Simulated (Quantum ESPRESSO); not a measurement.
# Band extrema and thermoelectric coefficients of YSb (invented, zincblende type), part 3 of 5

Wanted: the gap, valleys, effective masses and constant-relaxation-time transport of YSb (invented, zincblende type).

Quantum ESPRESSO 7.5; DFT PBE, scalar-relativistic, plane waves, SSSP efficiency pseudopotentials.

So far, gap on the ground-state mesh (eV): step 2 (a first look on a coarse mesh) 1.60; step 3 (relaxation) 1.47. The relaxed cell has a = 6.950 Å (conventional setting).

**4. Ground state**

The self-consistent density of the unstrained cell, on which its band runs build.

Contents of scf.in:

```
&CONTROL
  calculation = 'scf'
  prefix      = 'x'
  outdir      = './tmp'
  pseudo_dir  = './pseudo'
  tprnfor     = .true.
  tstress     = .true.
/
&SYSTEM
  ibrav       = 0
  nat         = 2
  ntyp        = 2
  ecutwfc     = 45.0
  ecutrho     = 360.0
  occupations = 'fixed'
  nbnd        = 15
/
&ELECTRONS
  conv_thr         = 1.0d-12
  mixing_beta      = 0.7
  electron_maxstep = 100
/
ATOMIC_SPECIES
 Y      88.9058  Y.upf
 Sb    121.7600  Sb.upf
CELL_PARAMETERS angstrom
     0.000000000    3.474765714    3.474765714
     3.474765714    0.000000000    3.474765714
     3.474765714    3.474765714    0.000000000
ATOMIC_POSITIONS crystal
 Y      0.000000000   0.000000000   0.000000000
 Sb     0.250000000   0.250000000   0.250000000
K_POINTS automatic
 6 6 6 0 0 0
```

Launch:

```
OMP_NUM_THREADS=1 mpirun -n 4 pw.x -nk 4 -in scf.in > scf.out
```

What it wrote:

```text
[banner, memory and clock lines left out]
Program PWSCF v.7.5

     Message from routine setup:
     using ibrav=0 with symmetry is DISCOURAGED, use correct ibrav instead

     G-vector sticks info

     bravais-lattice index     =            0
     lattice parameter (alat)  =       9.2862  a.u.
     unit-cell volume          =     566.2434 (a.u.)^3
     number of atoms/cell      =            2
     number of atomic types    =            2
     number of electrons       =        26.00
     number of Kohn-Sham states=           15
     kinetic-energy cutoff     =      45.0000  Ry
     charge density cutoff     =     360.0000  Ry
     scf convergence threshold =      1.0E-12
     mixing beta               =       0.7000
     number of iterations used =            8  plain     mixing
     Exchange-correlation=  SLA  PW   PBX  PBC
                           (   1   4   3   4   0   0   0)

     celldm(1)=   9.286229  celldm(2)=   0.000000  celldm(3)=   0.000000
     celldm(4)=   0.000000  celldm(5)=   0.000000  celldm(6)=   0.000000

     crystal axes: (cart. coord. in units of alat)
               a(1) = (   0.000000   0.707107   0.707107 )
               a(2) = (   0.707107   0.000000   0.707107 )
               a(3) = (   0.707107   0.707107   0.000000 )

     reciprocal axes: (cart. coord. in units 2 pi/alat)
               b(1) = ( -0.707107  0.707107  0.707107 )
               b(2) = (  0.707107 -0.707107  0.707107 )
               b(3) = (  0.707107  0.707107 -0.707107 )

     PseudoPot. # 1 for Y  read from file:
     ./pseudo/Y.upf
     Pseudo is Ultrasoft + core correction, Zval = 11.0
     Using radial grid of  885 points,  6 beta functions with:
                l(1) =   0
                l(2) =   0
                l(3) =   1
                l(4) =   1
                l(5) =   2
                l(6) =   2
     Q(r) pseudized with  6 coefficients,  rinner =    1.200   1.200   1.200
                                                       1.200   1.200

     PseudoPot. # 2 for Sb read from file:
     ./pseudo/Sb.upf
     Pseudo is Ultrasoft + core correction, Zval = 15.0
     Using radial grid of  891 points,  6 beta functions with:
                l(1) =   0
                l(2) =   0
                l(3) =   1
                l(4) =   1
                l(5) =   2
                l(6) =   2
     Q(r) pseudized with  8 coefficients,  rinner =    1.350   1.350   1.350
                                                       1.350   1.350

     atomic species   valence    mass     pseudopotential
     Y                11.00    88.90580     Y ( 1.00)
     Sb               15.00   121.76000     Sb( 1.00)

     24 Sym. Ops. (no inversion) found

   Cartesian axes

     site n.     atom                  positions (alat units)
         1        Y      tau(   1) = (   0.0000000   0.0000000   0.0000000  )
         2        Sb     tau(   2) = (   0.3535534   0.3535534   0.3535534  )

     number of k points=    16
                       cart. coord. in units 2pi/alat
        k(    1) = (   0.0000000   0.0000000   0.0000000), wk =   0.0092593
        k(    2) = (   0.1178511   0.1178511  -0.1178511), wk =   0.0740741
        k(    3) = (   0.2357023   0.2357023  -0.2357023), wk =   0.0740741
        k(    4) = (  -0.3535534  -0.3535534   0.3535534), wk =   0.0370370
        k(    5) = (   0.2357023   0.0000000  -0.0000000), wk =   0.0555556
        k(    6) = (   0.3535534   0.1178511  -0.1178511), wk =   0.2222222
        k(    7) = (  -0.2357023  -0.4714045   0.4714045), wk =   0.2222222
        k(    8) = (  -0.1178511  -0.3535534   0.3535534), wk =   0.2222222
        k(    9) = (   0.0000000  -0.2357023   0.2357023), wk =   0.1111111
        k(   10) = (   0.4714045   0.0000000  -0.0000000), wk =   0.0555556
        k(   11) = (  -0.1178511  -0.5892557   0.5892557), wk =   0.2222222
        k(   12) = (  -0.0000000  -0.4714045   0.4714045), wk =   0.1111111
        k(   13) = (  -0.7071068   0.0000000   0.0000000), wk =   0.0277778
        k(   14) = (  -0.2357023  -0.4714045   0.7071068), wk =   0.2222222
        k(   15) = (  -0.1178511  -0.3535534   0.5892557), wk =   0.2222222
        k(   16) = (  -0.7071068   0.2357023   0.0000000), wk =   0.1111111

     Dense  grid:    65427 G-vectors     FFT dimensions: (  60,  60,  60)

     Smooth grid:    23049 G-vectors     FFT dimensions: (  40,  40,  40)

     Check: negative core charge=   -0.000004

     Initial potential from superposition of free atoms

     starting charge      24.9955, renormalised to      26.0000

     negative rho (up, down):  4.442E-02 0.000E+00
     Starting wfcs are   22 randomized atomic wfcs

     per-process dynamical memory:    51.5 Mb

     Self-consistent Calculation

     iteration #  1     ecut=    45.00 Ry     beta= 0.70
     Davidson diagonalization with overlap
     ethr =  1.00E-02,  avg # of iterations =  2.0

     negative rho (up, down):  4.196E-02 0.000E+00

     total energy              =    -272.42082950 Ry
     estimated scf accuracy    <       0.42761164 Ry

     iteration #  2     ecut=    45.00 Ry     beta= 0.70
     Davidson diagonalization with overlap
     ethr =  1.64E-03,  avg # of iterations =  2.0

     negative rho (up, down):  4.279E-02 0.000E+00

     total energy              =    -272.53575029 Ry
     estimated scf accuracy    <       0.03489124 Ry

     iteration #  3     ecut=    45.00 Ry     beta= 0.70
     Davidson diagonalization with overlap
     ethr =  1.34E-04,  avg # of iterations =  3.8

     negative rho (up, down):  4.276E-02 0.000E+00

     total energy              =    -272.54298871 Ry
     estimated scf accuracy    <       0.00690778 Ry

     iteration #  4     ecut=    45.00 Ry     beta= 0.70
     Davidson diagonalization with overlap
     ethr =  2.66E-05,  avg # of iterations =  3.1

     negative rho (up, down):  4.259E-02 0.000E+00

     total energy              =    -272.54479393 Ry
     estimated scf accuracy    <       0.00036426 Ry

     iteration #  5     ecut=    45.00 Ry     beta= 0.70
     Davidson diagonalization with overlap
     ethr =  1.40E-06,  avg # of iterations =  4.1

     negative rho (up, down):  4.259E-02 0.000E+00

     total energy              =    -272.54479665 Ry
     estimated scf accuracy    <       0.00011815 Ry

     iteration #  6     ecut=    45.00 Ry     beta= 0.70
     Davidson diagonalization with overlap
     ethr =  4.54E-07,  avg # of iterations =  2.6

     negative rho (up, down):  4.257E-02 0.000E+00

     total energy              =    -272.54480729 Ry
     estimated scf accuracy    <       0.00000804 Ry

     iteration #  7     ecut=    45.00 Ry     beta= 0.70
     Davidson diagonalization with overlap
     ethr =  3.09E-08,  avg # of iterations =  4.8

     negative rho (up, down):  4.256E-02 0.000E+00

     total energy              =    -272.54481264 Ry
     estimated scf accuracy    <       0.00000734 Ry

     iteration #  8     ecut=    45.00 Ry     beta= 0.70
     Davidson diagonalization with overlap
     ethr =  2.82E-08,  avg # of iterations =  2.0

     negative rho (up, down):  4.255E-02 0.000E+00

     total energy              =    -272.54481268 Ry
     estimated scf accuracy    <       0.00000125 Ry

     iteration #  9     ecut=    45.00 Ry     beta= 0.70
     Davidson diagonalization with overlap
     ethr =  4.82E-09,  avg # of iterations =  3.9

     negative rho (up, down):  4.255E-02 0.000E+00

     total energy              =    -272.54481300 Ry
     estimated scf accuracy    <          3.3E-09 Ry

     iteration # 10     ecut=    45.00 Ry     beta= 0.70
     Davidson diagonalization with overlap
     ethr =  1.27E-11,  avg # of iterations =  6.3

     negative rho (up, down):  4.255E-02 0.000E+00

     total energy              =    -272.54481299 Ry
     estimated scf accuracy    <       0.00000007 Ry

     iteration # 11     ecut=    45.00 Ry     beta= 0.70
     Davidson diagonalization with overlap
     ethr =  1.27E-11,  avg # of iterations =  5.1

     negative rho (up, down):  4.255E-02 0.000E+00

     total energy              =    -272.54481300 Ry
     estimated scf accuracy    <          2.3E-09 Ry

     iteration # 12     ecut=    45.00 Ry     beta= 0.70
     Davidson diagonalization with overlap
     ethr =  8.89E-12,  avg # of iterations =  3.2

     negative rho (up, down):  4.255E-02 0.000E+00

     total energy              =    -272.54481300 Ry
     estimated scf accuracy    <          4.6E-11 Ry

     iteration # 13     ecut=    45.00 Ry     beta= 0.70
     Davidson diagonalization with overlap
     ethr =  1.75E-13,  avg # of iterations =  3.1

     negative rho (up, down):  4.255E-02 0.000E+00

     total energy              =    -272.54481300 Ry
     estimated scf accuracy    <          6.4E-12 Ry

     iteration # 14     ecut=    45.00 Ry     beta= 0.70
     Davidson diagonalization with overlap
     ethr =  1.00E-13,  avg # of iterations =  2.9

     negative rho (up, down):  4.255E-02 0.000E+00

     total energy              =    -272.54481300 Ry
     estimated scf accuracy    <          4.0E-12 Ry

     iteration # 15     ecut=    45.00 Ry     beta= 0.70
     Davidson diagonalization with overlap
     ethr =  1.00E-13,  avg # of iterations =  1.8

     negative rho (up, down):  4.255E-02 0.000E+00

     End of self-consistent calculation

          k = 0.0000 0.0000 0.0000 (  2891 PWs)   bands (ev):

   -37.1504 -21.4864 -21.4864 -21.4864 -21.4623 -21.4623 -17.1022 -17.1022
   -17.1022  -2.6496   4.7351   4.7351   4.7351   8.0042   8.0561

          k = 0.1179 0.1179-0.1179 (  2860 PWs)   bands (ev):

   -37.1502 -21.4858 -21.4858 -21.4842 -21.4622 -21.4622 -17.1126 -17.1039
   -17.1039  -2.5254   4.3223   4.8026   4.8026   7.9182   7.9182

          k = 0.2357 0.2357-0.2357 (  2899 PWs)   bands (ev):

   -37.1499 -21.4848 -21.4848 -21.4799 -21.4623 -21.4623 -17.1335 -17.1075
   -17.1075  -2.2610   3.7797   4.9162   4.9162   7.9868   7.9868

          k =-0.3536-0.3536 0.3536 (  2884 PWs)   bands (ev):

   -37.1497 -21.4842 -21.4842 -21.4776 -21.4623 -21.4623 -17.1439 -17.1092
   -17.1092  -2.1195   3.5834   4.9585   4.9585   8.0422   8.2408

          k = 0.2357 0.0000-0.0000 (  2874 PWs)   bands (ev):

   -37.1502 -21.4853 -21.4853 -21.4842 -21.4625 -21.4621 -17.1127 -17.1062
   -17.1062  -2.4838   4.2249   4.8289   4.8289   7.5800   8.1358

          k = 0.3536 0.1179-0.1179 (  2884 PWs)   bands (ev):

   -37.1499 -21.4844 -21.4842 -21.4807 -21.4626 -21.4620 -17.1285 -17.1100
   -17.1099  -2.2644   3.8504   4.8603   4.9463   7.4259   8.2479

          k =-0.2357-0.4714 0.4714 (  2879 PWs)   bands (ev):

   -37.1496 -21.4836 -21.4836 -21.4776 -21.4625 -21.4621 -17.1413 -17.1141
   -17.1115  -2.0772   3.7200   4.7174   5.0242   7.5805   8.1155

          k =-0.1179-0.3536 0.3536 (  2898 PWs)   bands (ev):

   -37.1497 -21.4842 -21.4836 -21.4783 -21.4624 -21.4623 -17.1382 -17.1150
   -17.1092  -2.1246   3.7955   4.6573   5.0112   7.8275   7.9162

          k = 0.0000-0.2357 0.2357 (  2882 PWs)   bands (ev):

   -37.1500 -21.4852 -21.4846 -21.4817 -21.4624 -21.4622 -17.1235 -17.1102
   -17.1055  -2.3530   4.0154   4.7663   4.9051   7.6835   8.0863

          k = 0.4714 0.0000-0.0000 (  2870 PWs)   bands (ev):

   -37.1497 -21.4831 -21.4831 -21.4796 -21.4629 -21.4617 -17.1336 -17.1143
   -17.1143  -2.1292   3.6207   5.0775   5.0775   6.9279   8.4312

          k =-0.1179-0.5893 0.5893 (  2892 PWs)   bands (ev):

   -37.1495 -21.4826 -21.4825 -21.4775 -21.4630 -21.4618 -17.1408 -17.1192
   -17.1161  -1.9871   3.6138   4.8846   5.1689   6.9038   8.0293

          k =-0.0000-0.4714 0.4714 (  2894 PWs)   bands (ev):

   -37.1495 -21.4831 -21.4826 -21.4770 -21.4626 -21.4621 -17.1400 -17.1227
   -17.1136  -1.9862   3.9963   4.2996   5.1322   7.1004   7.9905

          k =-0.7071 0.0000 0.0000 (  2874 PWs)   bands (ev):

   -37.1494 -21.4821 -21.4821 -21.4773 -21.4632 -21.4616 -17.1440 -17.1184
   -17.1184  -1.9389   3.4276   5.2493   5.2493   6.7178   7.8995

          k =-0.2357-0.4714 0.7071 (  2902 PWs)   bands (ev):

   -37.1496 -21.4836 -21.4831 -21.4783 -21.4627 -21.4620 -17.1367 -17.1178
   -17.1125  -2.0810   3.7906   4.6577   5.0779   7.2843   8.0043

          k =-0.1179-0.3536 0.5893 (  2886 PWs)   bands (ev):

   -37.1495 -21.4831 -21.4826 -21.4770 -21.4626 -21.4621 -17.1405 -17.1209
   -17.1148  -1.9862   3.9695   4.3393   5.1260   7.0761   7.9689

          k =-0.7071 0.2357 0.0000 (  2888 PWs)   bands (ev):

   -37.1494 -21.4826 -21.4822 -21.4768 -21.4629 -21.4619 -17.1416 -17.1208
   -17.1185  -1.9397   3.7626   4.6246   5.1908   6.7783   7.9185

     highest occupied, lowest unoccupied level (ev):     5.2493    6.7178

!    total energy              =    -272.54481300 Ry
     estimated scf accuracy    <          1.1E-13 Ry

     The total energy is the sum of the following terms:
     one-electron contribution =    -147.26043393 Ry
     hartree contribution      =      81.62974107 Ry
     xc contribution           =     -65.96826863 Ry
     ewald contribution        =    -140.94585151 Ry

     convergence has been achieved in  15 iterations

     negative rho (up, down):  4.255E-02 0.000E+00

     Forces acting on atoms (cartesian axes, Ry/au):

     atom    1 type  1   force =     0.00000000    0.00000000    0.00000000
     atom    2 type  2   force =     0.00000000    0.00000000    0.00000000

     Total force =     0.000000     Total SCF correction =     0.000000

     Computing stress (Cartesian axis) and pressure

     negative rho (up, down):  4.255E-02 0.000E+00
          total   stress  (Ry/bohr**3)                   (kbar)     P=       -1.17
  -0.00000793  -0.00000000  -0.00000000           -1.17       -0.00       -0.00
  -0.00000000  -0.00000793   0.00000000           -0.00       -1.17        0.00
  -0.00000000   0.00000000  -0.00000793           -0.00        0.00       -1.17

     XML data file, charge density, pseudopotentials, collected wavefunctions
```

It took 7.1 s on 4 MPI ranks of AMD EPYC 9R45 (Zen 5), shared host; peak memory 0.14 GiB.

At this level the gap is 1.47 eV on the k-mesh of the self-consistent run, which can miss the band edges.

(Continued in part 4 of 5.)

[Launcher and loader lines and one remark on files are left out of these logs.]

[Logs are printed without paths, hosts, clocks, repeated set-up lines and the standing remarks that a program may print on its own settings, such as how far it seeks lower states.]

[Hosts, paths, dates, database ids (printed as entryN), source tags and the programs' standing remarks are cut or masked in the printed files.]
